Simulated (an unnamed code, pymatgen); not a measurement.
# What cell gives these lines?

A single-phase powder gives the lines below with neutrons of λ = 1.594 Å. It contains Y, Ga, Cu and C.

Calculated pattern (pymatgen): kinematic powder neutron diffraction, constant wavelength, bound coherent scattering lengths of natural elements, Lorentz factor 1/(sin² θ cos θ), nuclear scattering alone, no thermal factor. Listed are lines of intensity 2 or more between 10° and 85°, the first 20.

2θ in degrees (relative intensity): 25.718 (17), 26.594 (19), 32.363 (30), 36.795 (13), 39.103 (100), 41.788 (7.6), 45.435 (22), 52.860 (35), 53.018 (73), 53.343 (11), 54.697 (84), 59.834 (15), 60.280 (9.0), 63.498 (19), 66.137 (7.8), 69.685 (6.7), 78.151 (79), 78.280 (42), 78.546 (13), 79.533 (21)

Find the lattice, the cell and the symmetry.

The lines index on tetragonal axes, where 1/d² = (h² + k²)/a² + l²/c². Least squares over the listed lines gives 1/a² = 0.078407 and 1/c² = 0.004873 Å⁻².

```
2θ (°)  1/d² obs     hkl  1/d² calc
25.718   0.07797     004    0.07797
26.594   0.08328     101    0.08328
32.363   0.12226     103    0.12227
36.795   0.15681     110    0.15681
39.103   0.17631     112    0.17631
41.788   0.20024     105    0.20024
45.435   0.23479     114    0.23479
52.860   0.31189     008    0.31189
53.018   0.31363     200    0.31363
53.343   0.31720     107    0.31720
54.697   0.33225     116    0.33225
59.834   0.39160     204    0.39160
60.280   0.39691     211    0.39691
63.498   0.43590     213    0.43589
66.137   0.46870     118    0.46871
69.685   0.51386     215    0.51387
78.151   0.62552     208    0.62552
78.280   0.62725     220    0.62725
78.546   0.63083     217    0.63083
79.533   0.64414  1 1 10    0.64414
```

Cell: a = 3.5713 Å, c = 14.3248 Å; volume 182.7 Å³.

All indices obey h+k+l=2n, so the lattice is body-centred (I). The space group sets no further condition on zones or rows. Absences alone leave I4, I-4, I4/m, I422, I4mm, I-4m2, I-42m and I4/mmm; intensities must choose among them. The listed lines don't settle it: they also obey conditions that the true group lacks (for one, 00l: l=4n), since the lines that break them are weak, overlapped or out of range. Groups such as I4_1 and I4_122, each with conditions of its own, can't be excluded from this list.

The lines alone don't give the cell's content. In the model, 2 formula units of YGa2Cu2C fill the cell, 15.2 Å³ a site, density 6.68 g/cm³.

Structure used (YGa₂Cu₂C, I4/mmm (no. 139)):

| site | atom | x | y | z |
| --- | --- | --- | --- | --- |
| 2b | Y | 1/2 | 1/2 | 0 |
| 4e | Ga | 1/2 | 1/2 | 0.3663 |
| 4d | Cu | 1/2 | 0 | 1/4 |
| 2a | C | 0 | 0 | 0 |

The structure is made up (other elements in a known structure type) and was relaxed with DFT (PBEsol) in that symmetry; it need not be stable.

Measured cost of the runs behind these results (YGa2Cu2C), all on 4 threads of Arm Neoverse V1, shared host:

| program | run | level | atoms | k-mesh | cutoff | wall time |
| --- | --- | --- | --- | --- | --- | --- |
| pymatgen | neutron powder pattern | – | – | – | – | 1.6 s |
| unnamed code | cell relaxation | PBEsol, spin-polarised | 6 | 9×9×9 | 420 eV | 2.6 min |

[Logs are printed without paths, hosts, clocks, repeated set-up lines and the standing remarks that a program may print on its own settings, such as how far it seeks lower states.]

[A formula made up here can match a known compound.]
